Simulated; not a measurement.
# Tl2Te (model cell, started as antifluorite): phonons and vibrational spectra, part 2 of 2

How does Tl2Te (model cell, started as antifluorite) vibrate, and is this structure a minimum?

DFT PBEsol, scalar-relativistic, plane waves, PAW.

So far. Step 3 (Relaxation): Little changed from the start: no atom moved by 0.005 Å and no cell edge by 0.1 %. The relaxed cell has a = 7.671 Å (conventional setting).

The structure was built from a prototype and need not be the compound's stable phase.

### Step 4. Tight relaxation

Phonons need a cell at rest on their own settings, so the relaxation is repeated with tight tolerances on forces and stress on the k mesh and occupations of the first response run.

The input, input.yaml:

```yaml
crystal:
  lattice:
    - [0.0, 3.8354657154, 3.8354657154]
    - [3.8354657154, 0.0, 3.8354657154]
    - [3.8354657154, 3.8354657154, 0.0]
  atoms:
    - { symbol: Te, position: [0.0, 0.0, 0.0] }
    - { symbol: Tl, position: [0.25, 0.25, 0.25] }
    - { symbol: Tl, position: [0.75, 0.75, 0.75] }
kpoints:
  mp_grid: { grid: [8, 8, 8] }
hamiltonian:
  xc: pbesol
scf:
  occupations: { method: gaussian, width: 0.01 }
output:
  forces: true
  stress: true
  eigenvalues: true
relax:
  adjacent_minimum: "off"
  f_tol: 0.001
  max_steps: 60
  cell: { stress_tol: 0.01 }
```

Command:

```
$ dft run input.yaml --threads 4 --pin off --max-ram 7168MiB --backend cpu --events-out ev --progress --plain --runs-dir out
```

Numbers of over 12 decimals in the logs are rounded to 6 here.

Output:

```text
[...]
Crystal: 3 atoms, lattice volume = 112.846 Å³
Basis set: ecut = 420 eV, 2229 PW (Γ), exchange–correlation on 80×80×80 points (8 copies of the dense FFT grid, shifted against one another)
Bands: 26, of which v1, the nominal top of the filled ones, is band 21 counted from 1 (20 counted from 0)
Symmetry: 48 space group operations
[...]
k-points: 29 of 512
[...]
--- Relaxed structure (1 steps of the walk, 1 accepted, 1 SCFs on fresh bases) ---
[...]
cell:  # Å, volume = 112.8455 Å³
    - [0.0, 3.8354657154, 3.8354657154]
    - [3.8354657154, 0.0, 3.8354657154]
    - [3.8354657154, 3.8354657154, 0.0]
  atoms:
    - { symbol: Te, position: [0.0, 0.0, 0.0] }
    - { symbol: Tl, position: [0.250000, 0.250000, 0.250000] }
    - { symbol: Tl, position: [0.75, 0.75, 0.75] }
[key lines of the parts left out:]
SCF converged after 7 iterations
Free energy (F): -29493.339553 eV
Fermi energy:    7.235851 eV
P = ⅓ Tr σ = -0.0031 GPa (-0.031 kbar)
```

Run time: 2.6 s. Hardware: 4 threads of Arm Neoverse V2, shared host; peak memory 0.45 GiB; 9.5 s of CPU time.

Little changed from the start: no atom moved by 0.005 Å and no cell edge by 0.1 %.

Numbers from this step:

* pressure: -0.003112 GPa

The forces vanish by symmetry and the pressure is -0.003 GPa, within the tolerances set. The cell now holds 37.62 Å³/atom.

### Step 5. Modes at Γ

The zone centre comes first: it holds the modes that light can see, as far as symmetry allows. No field response is asked.

Changes to input.yaml since step 4:

```diff
@@ -16,9 +16,4 @@
 output:
-  forces: true
-  stress: true
   eigenvalues: true
-relax:
-  adjacent_minimum: "off"
-  f_tol: 0.001
-  max_steps: 60
-  cell: { stress_tol: 0.01 }
+phonons:
+  method: dfpt
```

Output:

```text
zone centre: on kpoints.mp_grid the ground state, and the responses unless they are solved on pairs of k-points, stand on 59 of the mesh's 512 k-points, reduced under 8 symmetry operations, with k and −k counted as one. Each operation leaves every solved displacement unchanged or reverses it
[...]
Crystal: 3 atoms, lattice volume = 112.846 Å³
Basis set: ecut = 420 eV, 2229 PW (Γ), exchange–correlation on 80×80×80 points (8 copies of the dense FFT grid, shifted against one another)
Bands: 26, of which v1, the nominal top of the filled ones, is band 21 counted from 1 (20 counted from 0)
Symmetry: 48 space group operations
k-points: 59 of 512 (irreducible under 8 space group operations, time reversal used)
[...]
SCF iter   1: F=—  HF=-29493.346417 eV  |F-HF|=—  |Δ(HF+E_count)|=         —  Δρ=2.36e-3  dr2=9.63e-3  ethr=1.77e-3  ⟨swp⟩=7.2  Hψ=7072  notcnv=0
[...]
SCF iter   8: F=-29493.339553 eV  HF=-29493.339553 eV  |F-HF|=1.46e-11  |Δ(HF+E_count)|=  1.02e-10  Δρ=2.35e-8  dr2=1.11e-12  ethr=1.00e-12  ⟨swp⟩=10.3  Hψ=8599  notcnv=0
SCF 1 converged in 8 iterations: F = -29493.339553 eV  dr2 = 1.11e-12
[...]
DFPT response loops at Γ: preconditioner auto → Resta (q_TF=auto, 2.314 Å⁻¹)  ε∞=23.2 (no band partly filled); β = 1.00, the filter's whole step (`scf.mixing.beta` (0.50) is not read by the response loops at its default; to damp them type it under 1.00, their step now; it binds the ground state too); Broyden in place of MSR1
SCF converged after 8 iterations
Free energy (F): -29493.339553 eV
[...]
Internal energy: -29493.339553 eV  (E = F + TS)
E sigma→0 (E₀):  -29493.339553 eV
Fermi energy:    7.235851 eV
[...]
--- Band table (eV; the first three rows and the last of 59) ---
  k-point 0: bands = [... 17 lower, 3.1956, 5.2599, 5.2599, 5.2599, 7.6469, 7.6469, 7.6469, 11.5570, ... 1 higher]
  k-point 1: bands = [... 17 lower, 2.9442, 5.1510, 5.1510, 5.3050, 7.8397, 7.8397, 8.3074, 11.1321, ... 1 higher]
  k-point 2: bands = [... 17 lower, 2.3664, 4.9395, 4.9395, 5.7847, 8.2018, 8.2018, 9.3264, 10.9418, ... 1 higher]
  k-point 58: bands = [... 17 lower, 0.7500, 3.6741, 6.0385, 6.0385, 7.9484, 8.8860, 11.1676, 11.1676, ... 1 higher]
--- Phonons (Γ-DFPT): 2 representative perturbations + reference, on 59 of 512 k-points (Σ response iterations 6) ---
  k mesh reduced under 8 symmetry operations, with k and −k counted as one. Each operation leaves every solved displacement unchanged or reverses it
  ASR residual: 3.305e-5 → 0.000e0 eV/Å²; symmetrization residual: 1.612e-5 eV/Å²
  ASR residual per site (eV/Å²): 3.30e-5 3.14e-5 3.14e-5
  Γ frequencies (cm⁻¹): 0.00 0.00 0.00 56.55 56.55 56.55 76.39 76.39 76.39
  non-analytic LO–TO correction: not included (Born effective charges unavailable; polar crystals: no LO–TO splitting at Γ)
```

Elapsed: 12 s, on 4 threads; peak memory 0.89 GiB; 45 s of CPU time.

Reading the cycles: dr2 is the Hartree energy of the density residual (eV), the measure of convergence; HF is the Harris–Foulkes estimate of the energy, which meets the free energy F at convergence.

This step gave:

```
sum-rule residual before enforcement                    : 3.30e-5 eV/Å²
point group                                             : m-3m
highest optical mode at the zone centre (no LO-TO term) : 76.39 cm⁻¹
lowest optical zone-centre mode                         : 56.55 cm⁻¹
```

Without the LO-TO term. Patterns of degenerate modes are one choice out of their space. The modes at Γ (shares of kinetic energy by element, %):

```tsv
mode	frequency (cm⁻¹)	symmetry	Te %	Tl %
1	0.0	acoustic	24	76
2	0.0	acoustic	24	76
3	0.0	acoustic	24	76
4	56.5	T2g	0	100
5	56.5	T2g	0	100
6	56.5	T2g	0	100
7	76.4	T1u	76	24
8	76.4	T1u	76	24
9	76.4	T1u	76	24
```

Displacements in mode 6 (56.5 cm⁻¹), the largest set to 1:
```
Te1  0.00  0.00  0.00
Tl2 -0.04 -0.13 -1.00
Tl3  0.04  0.13  1.00
```

Displacements in mode 8 (76.4 cm⁻¹), the largest set to 1:
```
Te1  0.00  1.00 -0.18
Tl2  0.00 -0.31  0.06
Tl3  0.00 -0.31  0.06
```

Before it was imposed, the acoustic sum rule was missed by 3.3e-5 eV/Å². Small misses are needed for a sound result but don't prove that mesh and cutoff are converged. The lowest optical mode is real, 56.5 cm⁻¹.

### Step 6. The dispersion

Stability and thermal properties need the whole zone. Linear response on a 2×2×2 q mesh gives force constants as far as a supercell of that size would.

Changes to input.yaml since step 5:

```diff
@@ -19 +19,8 @@
   method: dfpt
+  qmesh: [2, 2, 2]
+  temperatures: { t_max: 1000, t_step: 50 }
+  qpath:
+    path:
+      - [[0.0, 0.0, 0.0], [0.5, 0.0, 0.5], [0.625, 0.25, 0.625]]
+      - [[0.375, 0.375, 0.75], [0.0, 0.0, 0.0], [0.5, 0.5, 0.5], [0.5, 0.25, 0.75], [0.5, 0.0, 0.5]]
+    npoints: 10
```

Output:

```text
Warning: phonons: the dynamical matrix that this run interpolates holds no multipole term above the dipole-dipole one, and a site of this crystal is no centre of inversion, so its interpolated transverse optical and acoustic branches and sound speeds can stay off near Gamma, and the density of states and the thermodynamics with them. What a run solves at a wave vector of phonons.qpoints, Gamma apart, where the deck admits one, is free of this, and under fd what a larger phonons.supercell samples
[...]
Crystal: 3 atoms, lattice volume = 112.846 Å³
Basis set: ecut = 420 eV, 2229 PW (Γ), exchange–correlation on 80×80×80 points (8 copies of the dense FFT grid, shifted against one another)
Bands: 26, of which v1, the nominal top of the filled ones, is band 21 counted from 1 (20 counted from 0)
Symmetry: 48 space group operations
k-points: 29 of 512
[...]
SCF iter   1: F=—  HF=-29493.346058 eV  |F-HF|=—  |Δ(HF+E_count)|=         —  Δρ=2.35e-3  dr2=9.54e-3  ethr=1.77e-3  ⟨swp⟩=7.1  Hψ=3466  notcnv=0
[...]
SCF iter   8: F=-29493.339553 eV  HF=-29493.339553 eV  |F-HF|=7.28e-12  |Δ(HF+E_count)|=  1.09e-10  Δρ=2.10e-8  dr2=9.20e-13  ethr=1.00e-12  ⟨swp⟩=10.3  Hψ=4212  notcnv=0
SCF 1 converged in 8 iterations: F = -29493.339553 eV  dr2 = 9.20e-13
[...]
SCF iter   5: F=-29493.339553 eV  HF=-29493.339553 eV  |F-HF|=7.28e-12  |Δ(HF+E_count)|=  7.28e-12  Δρ=9.69e-8  dr2=7.28e-12  ethr=1.00e-12  ⟨swp⟩=2.0  Hψ=1479  notcnv=0
SCF 2 converged in 5 iterations: F = -29493.339553 eV  dr2 = 7.28e-12
k-points: 59 of 512 (irreducible under 8 space group operations, time reversal used)
[...]
SCF iter   3: F=-29493.339553 eV  HF=-29493.339553 eV  |F-HF|=3.64e-12  |Δ(HF+E_count)|=  1.82e-11  Δρ=1.22e-7  dr2=7.19e-12  ethr=1.00e-12  ⟨swp⟩=1.0  Hψ=3245  notcnv=0
SCF 3 converged in 3 iterations: F = -29493.339553 eV  dr2 = 7.19e-12
NSCF: frozen V_eff on 59 k-points
[...]
k-points: 163 of 1728 (irreducible under 8 space group operations, time reversal used)
[...]
SCF iter   8: F=-29493.341679 eV  HF=-29493.341679 eV  |F-HF|=2.18e-11  |Δ(HF+E_count)|=  7.28e-12  Δρ=9.39e-8  dr2=8.26e-12  ethr=1.00e-12  ⟨swp⟩=2.2  Hψ=8357  notcnv=0
SCF 4 converged in 8 iterations: F = -29493.341679 eV  dr2 = 8.26e-12
[...]
WARN: eigensolver did not converge in 2 slots of this pass, the one above among them; of largest residual over every band (k=7): 1 band(s) unlocked (lowest unlocked band 25, counted from 0; max residual 2.25e-4 eV among the unlocked bands, 2.25e-4 eV over every band); of lowest unlocked band (k=3): band 25
[...]
SCF converged after 8 iterations
Free energy (F): -29493.339553 eV
[...]
Internal energy: -29493.339553 eV  (E = F + TS)
E sigma→0 (E₀):  -29493.339553 eV
Fermi energy:    7.235851 eV
[...]
--- Band table (eV; the first three rows and the last of 29) ---
  k-point 0: bands = [... 17 lower, 3.1956, 5.2599, 5.2599, 5.2599, 7.6469, 7.6469, 7.6469, 11.5570, ... 1 higher]
  k-point 1: bands = [... 17 lower, 2.9442, 5.1510, 5.1510, 5.3050, 7.8397, 7.8397, 8.3074, 11.1321, ... 1 higher]
  k-point 2: bands = [... 17 lower, 2.3664, 4.9395, 4.9395, 5.7847, 8.2018, 8.2018, 9.3264, 10.9418, ... 1 higher]
  k-point 28: bands = [... 17 lower, 0.7500, 3.6741, 6.0385, 6.0385, 7.9484, 8.8860, 11.1676, 11.1676, ... 1 higher]
--- Phonons (Γ-DFPT): 2 representative perturbations + reference (Σ response iterations 6) ---
  ASR residual: 3.533e-5 → 0.000e0 eV/Å²; symmetrization residual: 1.717e-5 eV/Å²
  ASR residual per site (eV/Å²): 3.53e-5 2.95e-5 2.95e-5
  Γ frequencies (cm⁻¹): 0.00 0.00 0.00 56.55 56.55 56.55 76.39 76.39 76.39
--- Phonons (arbitrary-q DFPT): 3 irreducible q on the 2×2×2 mesh ---
  q = [0.0000, 0.0000, 0.0000] (star 1, of the zone-centre solve; hermiticity 1.65e-5, symmetrization 2.70e-11): -0.00 -0.00 0.00 56.55 56.55 56.55 76.39 76.39 76.39
  q = [0.0000, 0.0000, -0.5000] (star 4, 2 solved perturbations on 150 of 512 k-point pairs; hermiticity 8.21e-6, symmetrization 1.15e-11): 17.42 17.42 45.72 49.53 49.53 58.00 70.56 83.31 83.31
  q = [0.0000, -0.5000, -0.5000] (star 3, 4 solved perturbations in 308 linear systems a pass and spin channel, the states on 95 of 512 k-point pairs; hermiticity 1.30e-6, symmetrization 1.65e-12): -25.49 -25.49 41.25 41.85 41.85 62.52 75.37 75.37 82.15
  sum rule: each row above includes the acoustic sum rule's correction from the zone centre's row sums; it moved no ω² by more than (0.27 cm⁻¹)²
  mesh force constants: q→R imaginary residual 4.40e-17; ASR residual 3.533e-5 → 0.000e0 eV/Å²; symmetrization residual 1.554e-15 eV/Å²
  interpolated dispersion: 62 rows × 9 modes
  density of states and harmonic sums: on the 14×14×14 q-mesh, interpolated from the force constants of a 2×2×2 supercell (no non-analytic term)
  largest difference from the sums on the solved wave vectors: F 2.25e-1 eV, S 2.79e-4 and C_V 5.48e-5 eV/K
  zero-point energy: 0.027862 eV/cell   skipped modes (ω ≤ 0): 60, of them read as no rigid motion or as one in doubt: 57 (5.051e-1 modes/cell left out, lowest -25.49 cm⁻¹)   left out of the sums: 5.62e-2 of the cell's modes: C_V's classical limit lies that fraction below 3 k_B per atom; for a crystal, a wire or a layer, F and S can be off by more, and a phonons.interpolated_qmesh denser along its periods is the remedy for the sampling
```

Elapsed: 1.7 min, on 4 threads; peak memory 1.4 GiB.

Numbers from this step:

* sum-rule residual before enforcement: 3.53e-5 eV/Å²
* lowest frequency on the path: -25.49 cm⁻¹
* highest frequency on the path or at a solved wavevector: 83.6 cm⁻¹
* lowest mode on the q mesh (acoustic modes at Γ apart): -25.49 cm⁻¹

Frequencies (cm⁻¹) solved at each irreducible wavevector; negative means imaginary. Frequencies by wavevector, by row:

```tsv
q in reciprocal lattice units	star	mode 1	mode 2	mode 3	mode 4	mode 5	mode 6	mode 7	mode 8	mode 9
0 0 0	1	0	0	0	56.5	56.5	56.5	76.4	76.4	76.4
0 0 -0.5	4	17.4	17.4	45.7	49.5	49.5	58	70.6	83.3	83.3
0 -0.5 -0.5	3	-25.5	-25.5	41.2	41.9	41.9	62.5	75.4	75.4	82.2
```

Interpolated from a 2×2×2 q mesh, without the LO-TO term. Phonon branches along the path, in cm⁻¹:

```tsv
point	branch 1	branch 2	branch 3	branch 4	branch 5	branch 6	branch 7	branch 8	branch 9
Γ	0	0	0	57	57	57	76	76	76
halfway	-8	-8	42	48	48	50	78	78	83
X	-26	-26	41	42	42	62	75	75	82
halfway	-22	-18	41	42	42	62	75	76	81
U	-13	22	40	41	44	61	75	78	80
jump to K	-13	22	40	41	44	61	75	78	80
halfway	16	17	39	48	50	52	79	79	81
Γ	0	0	0	57	57	57	76	76	76
halfway	13	13	35	50	53	53	78	80	80
L	17	17	46	50	50	58	71	83	83
halfway	11	28	42	44	47	59	73	81	81
W	-16	35	35	40	44	61	77	77	77
halfway	-21	5	41	41	43	62	76	76	80
X	-26	-26	41	42	42	62	75	75	82
```

The phonon branches as a text plot (rows in cm⁻¹):

```
     81 |   **********************         **************    ****
     77 |**************************************         *********
     72 |                                      **********
     68 |
     63 |           ******                               ********
     59 |*        **      ***         **         ********
     54 | *****  *           **  *****  *****  **
     50 |    ****            *****         ***********
     45 |       ****    ********              *****************
     40 |      *    ******** ****            *        ***********
     36 |    **            **               *           ****
     31 |                  **    *                     **  *
     27 |   *                **   **       *         **
     22 |                 *    *          *         *       *
     18 |  *             *   ****   *         *******        *
     13 |                   *    ***     * ***       **
      9 | *                       ****  * *            *
      4 | ***              *        **  **
      0 |*   **                       **
     -5 |               *
    -10 |      *                                        *
    -14 |       *        **                              ***  *
    -19 |        *     **                                   **
    -23 |         ******                                      ***
         Γ           X  U|K            Γ         L        W     X
```

Tetrahedra on a 14×14×14 mesh, mean over bins of 1 cm-1. Interpolated from a 2×2×2 q mesh. The phonon density of states by wavenumber; read off at these points:

```tsv
wavenumber (cm⁻¹)	phonon density of states (1/cm⁻¹/cell)
-25.5	1.9e-4
-22.5	0.0125
-19.5	0.0187
-16.5	0.0253
-13.5	0.0268
-10.5	0.0245
-7.5	0.0190
-4.5	0.0163
-1.5	0.0172
1.5	0.0195
3.5	0.0245
6.5	0.0385
9.5	0.0546
12.5	0.0758
15.5	0.101
18.5	0.0525
21.5	0.0471
24.5	0.0425
27.5	0.0398
30.5	0.0352
33.5	0.0111
36.5	0.0266
39.5	0.0754
42.5	0.315
43.5	0.351
45.5	0.250
48.5	0.199
51.5	0.181
54.5	0.0903
56.5	0.0725
59.5	0.0906
62.5	0.00427
65.5	0
68.5	0
71.5	0.0270
74.5	0.193
77.5	0.394
80.5	0.304
81.5	0.387
83.5	0.0402
```

Phonopy on the run's constants, 13x13x13 mesh, Gaussian sigma 2.0 cm-1. Interpolated from a 2×2×2 q mesh. The partial phonon density of states by wavenumber; read off at these points; values in 1/cm⁻¹/cell:

```tsv
wavenumber (cm⁻¹)	Te	Tl
-30.0	5.0e-5	3.0e-5
-25.0	0.00337	0.00233
-20.0	0.0114	0.00865
-15.0	0.0147	0.0127
-10.0	0.0121	0.0124
-5.0	0.00846	0.00966
0.0	0.00246	0.00324
5.0	0.0123	0.0206
10.0	0.0220	0.0389
15.0	0.0285	0.0544
20.0	0.0209	0.0372
25.0	0.0132	0.0255
30.0	0.0108	0.0221
35.0	0.00688	0.0193
40.0	0.0191	0.131
42.6	0.0255	0.238
44.2	0.0234	0.255
45.0	0.0203	0.248
50.0	0.00582	0.169
55.0	0.00345	0.0916
60.0	0.00164	0.0707
65.0	1.1e-4	0.00474
70.0	0.0127	0.00652
75.0	0.115	0.0891
78.0	0.19	0.121
80.0	0.206	0.105
85.0	0.0455	0.0165
90.0	1.0e-4	3.2e-5
95.0	0	0
```

Symmetry leaves 3 wavevectors to solve. The lowest mode among them, the acoustic zeros apart, lies at q = (0, -0.5, -0.5) and is imaginary, 25.5i cm⁻¹, so the energy falls along it.

### Step 7. Isotope substitution, element Te, natural mass 127.6 amu

An isotope changes the mass and not the force constants, so no new electronic calculation is needed; the shifts show which modes move this element.

The same force constants with the mass of Te changed from 127.600 to 129.906 u (phonopy, no LO-TO term). Both lists are sorted by frequency; levels can cross, so a row need not hold one and the same mode. Modes under 3 cm⁻¹ are left out. Isotope shifts, by row:

```tsv
q	rank	natural mass (cm⁻¹)	changed mass (cm⁻¹)
0 0 0	4	56.55	56.55
0 0 0	5	56.55	56.55
0 0 0	6	56.55	56.55
0 0 0	7	76.39	75.87
0 0 0	8	76.39	75.87
0 0 0	9	76.39	75.87
0 0 -0.5	1	17.42	17.36
0 0 -0.5	2	17.42	17.36
0 0 -0.5	3	45.72	45.65
0 0 -0.5	4	49.53	49.53
0 0 -0.5	5	49.53	49.53
0 0 -0.5	6	58	58
0 0 -0.5	7	70.56	70.04
0 0 -0.5	8	83.31	82.82
0 0 -0.5	9	83.31	82.82
0 -0.5 -0.5	1	-25.49	-25.35
0 -0.5 -0.5	2	-25.49	-25.35
0 -0.5 -0.5	3	41.25	41.25
0 -0.5 -0.5	4	41.85	41.85
0 -0.5 -0.5	5	41.85	41.85
0 -0.5 -0.5	6	62.52	62.52
0 -0.5 -0.5	7	75.37	75.1
0 -0.5 -0.5	8	75.37	75.1
0 -0.5 -0.5	9	82.15	81.42
```

A mode of this element alone would shift by -0.89 %. The highest zone-centre frequency without the field goes from 76.4 to 75.9 cm⁻¹ (-0.7 %). The product of the frequency ratios over all optical modes at Γ is 0.980; the product rule, (m/m′)^(3k/2) (M′/M)^(3/2) with k = 1 such atoms and M the mass of the cell, gives 0.980.

### Step 8. Another isotope, element Tl, natural mass 204.38 amu

The same for Tl, from 204.38 to 202.97 u.

A mode of this element alone would shift by +0.35 %. The highest zone-centre frequency without the field goes from 76.4 to 76.5 cm⁻¹ (+0.1 %). The product of the frequency ratios over all optical modes at Γ is 1.013; the product rule, (m/m′)^(3k/2) (M′/M)^(3/2) with k = 2 such atoms and M the mass of the cell, gives 1.013.

### Step 9. Results

```yaml
space_group_after_relaxation_within_0p01_a: Fm-3m
volume_per_atom: 37.6 Å³
gap_on_the_k_mesh: 0.111 eV
highest_optical_mode_at_the_zone_centre_no_lo_to_term: 76.4 cm⁻¹
lowest_optical_zone_centre_mode: 56.5 cm⁻¹
lowest_mode_on_the_q_mesh_acoustic_modes_at_gamma_apart: -25.5 cm⁻¹
highest_frequency_on_the_path_or_at_a_solved_wavevector: 83.6 cm⁻¹
imaginary_modes_on_the_2x2x2_q_mesh: yes
```

In words: Modes are clearly imaginary (beyond 10i cm⁻¹) at 1 of the 3 irreducible wavevectors, most at q = (0, -0.5, -0.5) (25.5i cm⁻¹), so this structure is not a minimum of the energy. Without the field, the optical modes at Γ span 57 to 76 cm⁻¹. The highest mode in this list at Γ, 76.4 cm⁻¹, is mostly motion of Te (76 % of the kinetic energy). Where the field response was not run the interpolation lacks the dipole term, so the LO-TO splitting is missing from branches, density of states and sums. Spin-orbit coupling is left out, which can matter for the heavy elements here. A phonon run warned that its eigensolver left some bands unconverged in a pass. The starting cell was built on a prototype and not taken from a measurement, so the phase need not exist. These are harmonic frequencies at zero temperature: anharmonic shifts, linewidths and thermal expansion are left out.

[Logs are printed without paths, hosts, clocks, repeated set-up lines and the standing remarks that a program may print on its own settings, such as how far it seeks lower states.]

[Hosts, paths, dates, database ids (printed as entryN), source tags and the programs' standing remarks are cut or masked in the printed files.]
